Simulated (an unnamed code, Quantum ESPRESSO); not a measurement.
## BaHF (P-6m2): Raman and infrared activity

Wanted: vibrational spectra of BaHF (P-6m2) from linear and non-linear response.

Program: Quantum ESPRESSO 8.0 development, patched. Level of theory: DFT LDA, scalar-relativistic, plane waves, PseudoDojo norm-conserving pseudopotentials. Results are calculated unless marked as measured.

Most raw output is cut from this account.

The structure was built from a prototype and need not be the compound's stable phase.

### 1. Starting point

It takes space group P3m1 (No. 156, trigonal). Conventional cell: a = 3.840 Å, b = 3.840 Å, c = 6.143 Å, α = 90.00°, β = 90.00°, γ = 120.00°. Nearest to Ba lie 3 F at 2.70 Å and 3 H at 2.70 Å. F has 3 Ba at 2.70 Å nearest. H has 3 Ba at 2.70 Å nearest. Farther neighbours and most contacts between anions are not listed.

### 2. A probe with smearing

A cheap run with smearing and empty bands tells whether the crystal has a gap, which decides between fixed occupations and smearing later on.

probe.in reads:

```
&CONTROL
  calculation = 'scf'
  prefix      = 'x'
  outdir      = './tmp'
  pseudo_dir  = './pseudo'
  tprnfor     = .true.
  tstress     = .true.
  verbosity   = 'high'
/
&SYSTEM
  ibrav       = 0
  nat         = 3
  ntyp        = 3
  ecutwfc     = 84.0
  occupations = 'smearing'
  smearing    = 'gaussian'
  degauss     = 0.01
/
&ELECTRONS
  conv_thr         = 1.0d-07
  mixing_beta      = 0.7
  electron_maxstep = 100
/
ATOMIC_SPECIES
 Ba    137.3270  Ba.upf
 F      18.9984  F.upf
 H       1.0080  H.upf
CELL_PARAMETERS angstrom
     3.839552280    0.000000000    0.000000000
    -1.919776140    3.325149810    0.000000000
     0.000000000    0.000000000    6.143283650
ATOMIC_POSITIONS crystal
 Ba     0.000000000   0.000000000   0.000000000
 F      0.333333330   0.666666670   0.250000000
 H      0.666666670   0.333333330   0.750000000
K_POINTS automatic
 6 6 4 0 0 0
```

Run with:

```
OMP_NUM_THREADS=1 mpirun -n 4 pw.x -nk 4 -in probe.in > probe.out
```

Elapsed: 7.9 s, on 4 MPI ranks of Intel Xeon Platinum 8559C (Emerald Rapids), shared host; 31 s of CPU time.

Numbers from this step:

```yaml
volume_per_atom: 26.14 Å³
pressure: -2.039 GPa
gap_on_the_k_mesh: 2.347 eV
```

A gap of 2.3 eV opens on this mesh, so the crystal is taken as an insulator; the start stands at -2.0 GPa.

### 3. Relaxation

The relaxation runs at a cutoff a fifth above that of the response, since stress converges more slowly with the basis than frequencies do. Forces and stress are brought to rest with tight thresholds.

relax.in reads:

```
&CONTROL
  calculation   = 'vc-relax'
  prefix        = 'x'
  outdir        = './tmp'
  pseudo_dir    = './pseudo'
  tprnfor       = .true.
  tstress       = .true.
  forc_conv_thr = 2.0d-05
  etot_conv_thr = 1.0d-07
  nstep         = 40
/
&SYSTEM
  ibrav       = 0
  nat         = 3
  ntyp        = 3
  ecutwfc     = 101
  occupations = 'fixed'
  nbnd        = 11
/
&ELECTRONS
  conv_thr         = 1.0d-11
  mixing_beta      = 0.7
  electron_maxstep = 100
/
&IONS
/
&CELL
  press_conv_thr = 0.2
/
ATOMIC_SPECIES
 Ba    137.3270  Ba.upf
 F      18.9984  F.upf
 H       1.0080  H.upf
CELL_PARAMETERS angstrom
     3.839552280    0.000000000    0.000000000
    -1.919776140    3.325149810    0.000000000
     0.000000000    0.000000000    6.143283650
ATOMIC_POSITIONS crystal
 Ba     0.000000000   0.000000000   0.000000000
 F      0.333333330   0.666666670   0.250000000
 H      0.666666670   0.333333330   0.750000000
K_POINTS automatic
 9 9 4 0 0 0
```

Run with:

```
OMP_NUM_THREADS=1 mpirun -n 4 pw.x -nk 4 -in relax.in > relax.out
```

Elapsed: 6.5 min, on 4 MPI ranks; 26 min of CPU time.

The steps of the relaxation (22 of 37):

```
step  energy less that of the first step (eV)  largest force (eV/Å)  volume (Å³)
   1                                   0.0000                1.7190        78.43
   3                                  -0.2914                1.2316        76.84
   4                                  -0.4621                0.8826        75.91
   6                                  -0.8118                0.0961        73.53
   8                                  -0.8972                0.1779        71.93
  10                                  -0.9003                0.1668        72.02
  11                                  -0.9027                0.1488        72.10
  13                                  -0.9090                0.1010        72.03
  15                                  -0.9208                0.1255        70.57
  16                                  -0.9325                0.1613        68.67
  18                                  -0.9599                0.3130        60.40
  20                                  -0.9888                0.2887        60.48
  22                                  -1.0080                0.1593        58.32
  23                                  -1.0094                0.1664        58.08
  25                                  -1.0124                0.1674        58.08
  27                                  -1.0209                0.1495        58.27
  28                                  -1.0277                0.1273        58.46
  30                                  -1.0437                0.0540        58.94
  32                                  -1.0474                0.0156        59.10
  34                                  -1.0476                0.0014        59.34
  35                                  -1.0476                0.0005        59.28
  37                                  -1.0475                0.0000        59.28
```

```
     cell as run  before  after   change
           a (Å)   3.840  4.210   +9.6 %
           b (Å)   3.840  4.210   +9.6 %
           c (Å)   6.143  3.862  -37.1 %
volume (Å³/atom)   26.14  19.76  -24.4 %
```

The atoms that moved most (Å, as changes of fractional coordinates times the final cell):

```
atom     dx     dy      dz  length
 Ba1  0.000  0.000   0.644   0.644
  F2  0.000  0.000  -0.322   0.322
  H3  0.000  0.000  -0.322   0.322
```

The relaxed structure:

```
CELL_PARAMETERS angstrom
4.21002 0.00000 0.00000
-2.10501 3.64598 0.00000
0.00000 0.00000 3.86184
ATOMIC_POSITIONS crystal
Ba 0.00000 0.00000 0.16669
F 0.33333 0.66667 0.16665
H 0.66667 0.33333 0.66666
```

The last row of the table of steps is pw.x's closing run on a basis chosen anew for the final cell, so its energy can jump.

This step gave:

```yaml
volume_per_atom: 19.76 Å³
pressure: -0.001667 GPa
gap_on_the_k_mesh: 2.415 eV
```

The volume changes by -24.4 % from the cell with which this run began.

### 4. Self-consistent run for the response

Perturbation theory inherits every error of the wavefunctions, so the threshold is set near the limit of the arithmetic. With a gap, occupations are fixed, which also allows the response to an electric field.

scf.in reads:

```
&CONTROL
  calculation = 'scf'
  prefix      = 'x'
  outdir      = './tmp'
  pseudo_dir  = './pseudo'
  tprnfor     = .true.
  tstress     = .true.
/
&SYSTEM
  ibrav       = 0
  nat         = 3
  ntyp        = 3
  ecutwfc     = 84.0
  occupations = 'fixed'
  nbnd        = 11
/
&ELECTRONS
  conv_thr         = 1.0d-12
  mixing_beta      = 0.7
  electron_maxstep = 100
/
ATOMIC_SPECIES
 Ba    137.3270  Ba.upf
 F      18.9984  F.upf
 H       1.0080  H.upf
CELL_PARAMETERS angstrom
     4.210015563    0.000000000    0.000000000
    -2.105007782    3.645980428    0.000000000
     0.000000000    0.000000000    3.861843939
ATOMIC_POSITIONS crystal
 Ba     0.000000000   0.000000000   0.166666667
 F      0.333333333   0.666666667   0.166666667
 H      0.666666667   0.333333333   0.666666667
K_POINTS automatic
 10 10 4 0 0 0
```

Run with:

```
OMP_NUM_THREADS=1 mpirun -n 4 pw.x -nk 4 -in scf.in > scf.out
```

Elapsed: 9.5 s, on 4 MPI ranks; 37 s of CPU time.

This step gave:

```yaml
gap_on_the_k_mesh: 2.424 eV
```

The cell stands at -0.0017 GPa, close enough for phonons.

### 5. Linear response at Γ

At q = 0 one unit cell holds all displacements; symmetry groups them into irreducible representations that are solved one by one. The response to a field gives ε∞ and the Born charges, which polar modes need. Third-order response adds the Raman tensors.

ph.in reads:

```
phonons
&INPUTPH
  prefix = 'x'
  outdir = './tmp'
  fildyn = 'g.dyn'
  tr2_ph = 1.0d-18
  epsil  = .true.
  lraman = .true.
  elop   = .true.
/
0.000000000000 0.000000000000 0.000000000000
```

Run with:

```
OMP_NUM_THREADS=1 mpirun -n 4 ph.x -nk 4 -in ph.in > ph.out
```

Elapsed: 8.3 min, on 4 MPI ranks.

Read from the output:

```yaml
miss_of_the_charge_sum_rule: 0.004290 e
largest_acoustic_frequency_at_the_zone_centre_before_the_sum_rule: 1.08 cm⁻¹
highest_optical_zone_centre_mode_no_lo_to_term: 477.8 cm⁻¹
lowest_optical_zone_centre_mode: 63 cm⁻¹
mean_high_frequency_dielectric_constant: 3.488
largest_born_charge_in_size_third_of_the_trace: 2.540 e
```

Born charge (rows field, columns displacement), before the sum rule (e), principal values of the symmetric part by kind of site:

```
atom  atoms with these values    low  middle   high   mean
 Ba1                        1   1.86    2.88   2.88   2.54
  F2                        1  -1.85   -1.85  -0.80  -1.50
  H3                        1  -1.05   -1.03  -1.03  -1.04
```

In full for F2:

```
-1.85  0.00  0.00
 0.00 -1.85  0.00
 0.00  0.00 -0.80
```

High-frequency dielectric tensor:

```
3.58 0.00 0.00
0.00 3.58 0.00
0.00 0.00 3.31
```

The acoustic modes at Γ come out as far as 1.1 cm⁻¹ from zero, where they should vanish, a small numerical error; the Born charges miss their sum rule by 0.0043 e, which is good.

### 6. Zone-centre analysis

A rigid shift of the crystal must cost nothing, but grids and finite bases break this; the acoustic sum rule is imposed before the matrix is diagonalised again. With Born charges the intensities follow, and the static dielectric tensor.

dynmat.in reads:

```
&INPUT
  fildyn = 'g.dyn'
  asr    = 'crystal'
  fileig = 'dynmat.eig'
  lperm  = .true.
/
```

Run with:

```
dynmat.x -in dynmat.in > dynmat.out
```

Wall time 0.57 s (1 thread).

This step gave:

- lowest optical zone-centre mode: 62.98 cm⁻¹
- mean static dielectric constant: 21.07

Unit eigenvectors of the mass-weighted matrix after the sum rule; no LO-TO term. The modes at Γ (shares of kinetic energy by element, %):

```
mode  frequency (cm⁻¹)  symmetry  Ba %  F %  H %
   1               0.0  acoustic    87   12    1
   2               0.0  acoustic    87   12    1
   3               0.0  acoustic    87   12    1
   4              63.0      A''2    13   85    2
   5             297.9        E'    12   66   22
   6             297.9        E'    12   66   22
   7             432.4        E'     1   22   77
   8             432.4        E'     1   22   77
   9             477.8      A''2     0    3   97
```

Displacements in mode 4 (63.0 cm⁻¹), the largest set to 1:
```
Ba1  0.00  0.00 -0.14
F2   0.00  0.00  1.00
H3   0.00  0.00  0.66
```

Displacements in mode 7 (432.4 cm⁻¹), the largest set to 1:
```
Ba1  0.01  0.00  0.00
F2  -0.12  0.00  0.00
H3   1.00  0.00  0.00
```

Degenerate modes summed, no LO-TO term. Infrared lines, with heights relative to the strongest:

```
position (cm⁻¹)  lines merged  label  IR intensity, relative
             63             1   A''2                     8.4
            298             2     E'                     100
            432             2     E'                      55
            478             1   A''2                      60
```

Degenerate modes summed. Raman lines, with heights relative to the strongest:

```
position (cm⁻¹)  lines merged  label  Raman activity, relative
             63             1   A''2                       0.0
            298             2     E'                        15
            432             2     E'                       100
            478             1   A''2                       0.0
```

Static dielectric tensor (ions relaxed, fixed cell):

```
13.45  0.00  0.00
 0.00 13.45  0.00
 0.00  0.00 36.32
```

The rule moves no optical mode by more than 0.1 cm⁻¹.

### 7. Sum rules set otherwise: a sum rule for molecules or wires on a crystal

This rule also removes rotations, which suits molecules and not a crystal; it is tried to see the harm.

dynmat.in reads:

```
&INPUT
  fildyn = 'g.dyn'
  asr    = 'zero-dim'
  fileig = 'dynmat.eig'
  lperm  = .true.
/
```

Run with:

```
dynmat.x -in dynmat.in > dynmat.out
```

Run time: 0.58 s. Hardware: 1 thread.

The program raised no error, yet the settings are not those of a careful run.

The fault: a sum rule for molecules or wires on a crystal; 3 optical modes are projected out to zero frequency, as if they were rotations, and the static dielectric tensor is spoilt.

For a crystal the rule has to be 'simple' or 'crystal'.

Zone-centre frequencies as printed; negative means imaginary. Modes:

```
mode  frequency (cm⁻¹)
   1                 0
   2                 0
   3                 0
   4                 0
   5                 0
   6                 0
   7             319.9
   8             423.9
   9               607
```

### 8. Sum rules set otherwise (asr simple)

The rule can be imposed in more than one way; the choices should agree where the raw error is small.

dynmat.in reads:

```
&INPUT
  fildyn = 'g.dyn'
  asr    = 'simple'
  fileig = 'dynmat.eig'
  lperm  = .true.
/
```

Run with:

```
dynmat.x -in dynmat.in > dynmat.out
```

It took 0.55 s on 1 thread.

This step gave:

- lowest optical zone-centre mode: 62.96 cm⁻¹

Zone-centre frequencies as printed; negative means imaginary. Modes:

```
mode  frequency (cm⁻¹)
   1                 0
   2                 0
   3                 0
   4             62.96
   5             297.9
   6             297.9
   7             432.4
   8             432.4
   9             477.8
```

Against the first rule no mode moves by more than 0.1 cm⁻¹.

### 9. The LO-TO splitting (1 0 0)

A longitudinal polar mode sets up a macroscopic field that stiffens it; the term hangs on the direction from which q goes to zero.

dynmat.in reads:

```
&INPUT
  fildyn = 'g.dyn'
  asr    = 'crystal'
  fileig = 'dynmat.eig'
  q(1)   = 1.0
  q(2)   = 0.0
  q(3)   = 0.0
/
```

Run with:

```
dynmat.x -in dynmat.in > dynmat.out
```

Run time: 0.56 s. Hardware: 1 thread.

Read from the output:

* highest mode moved by the LO-TO term: 657.4 cm⁻¹

Zone-centre frequencies as printed; negative means imaginary. Modes:

```
mode  frequency (cm⁻¹)
   1                 0
   2                 0
   3                 0
   4             62.98
   5             297.9
   6             379.9
   7             432.4
   8             477.8
   9             657.4
```

The field moves 2 modes; the highest of them now lies at 657 cm⁻¹, where the highest that moved away lay at 432.

### 10. The LO-TO splitting (0 0 1)

dynmat.in reads:

```
&INPUT
  fildyn = 'g.dyn'
  asr    = 'crystal'
  fileig = 'dynmat.eig'
  q(1)   = 0.0
  q(2)   = 0.0
  q(3)   = 1.0
/
```

Run with:

```
dynmat.x -in dynmat.in > dynmat.out
```

The job ended after 0.57 s (1 thread).

Read from the output:

```
highest mode moved by the LO-TO term : 708.3 cm⁻¹
```

Zone-centre frequencies as printed; negative means imaginary. Modes:

```
mode  frequency (cm⁻¹)
   1                 0
   2                 0
   3                 0
   4             140.8
   5             297.9
   6             297.9
   7             432.4
   8             432.4
   9             708.3
```

The field moves 2 modes; the highest of them now lies at 708 cm⁻¹, where the highest that moved away lay at 478.

### 11. The LO-TO splitting (1 1 1)

dynmat.in reads:

```
&INPUT
  fildyn = 'g.dyn'
  asr    = 'crystal'
  fileig = 'dynmat.eig'
  q(1)   = 1.0
  q(2)   = 1.0
  q(3)   = 1.0
/
```

Run with:

```
dynmat.x -in dynmat.in > dynmat.out
```

Wall time 0.55 s (1 thread).

This step gave:

```
highest mode moved by the LO-TO term : 677.3 cm⁻¹
```

Zone-centre frequencies as printed; negative means imaginary. Modes:

```
mode  frequency (cm⁻¹)
   1                 0
   2                 0
   3                 0
   4             85.08
   5             297.9
   6             363.3
   7             432.4
   8             455.1
   9             677.3
```

The field moves 4 modes; the highest of them now lies at 677 cm⁻¹, where the highest that moved away lay at 478.

(Part 1 of 2 ends here.)

[Host names and launcher messages were left out of these logs when they were recorded.]

[Logs are printed without paths, hosts, clocks, repeated set-up lines and the standing remarks that a program may print on its own settings, such as how far it seeks lower states.]

[Hosts, paths, dates, database ids (printed as entryN), source tags and the programs' standing remarks are cut or masked in the printed files.]
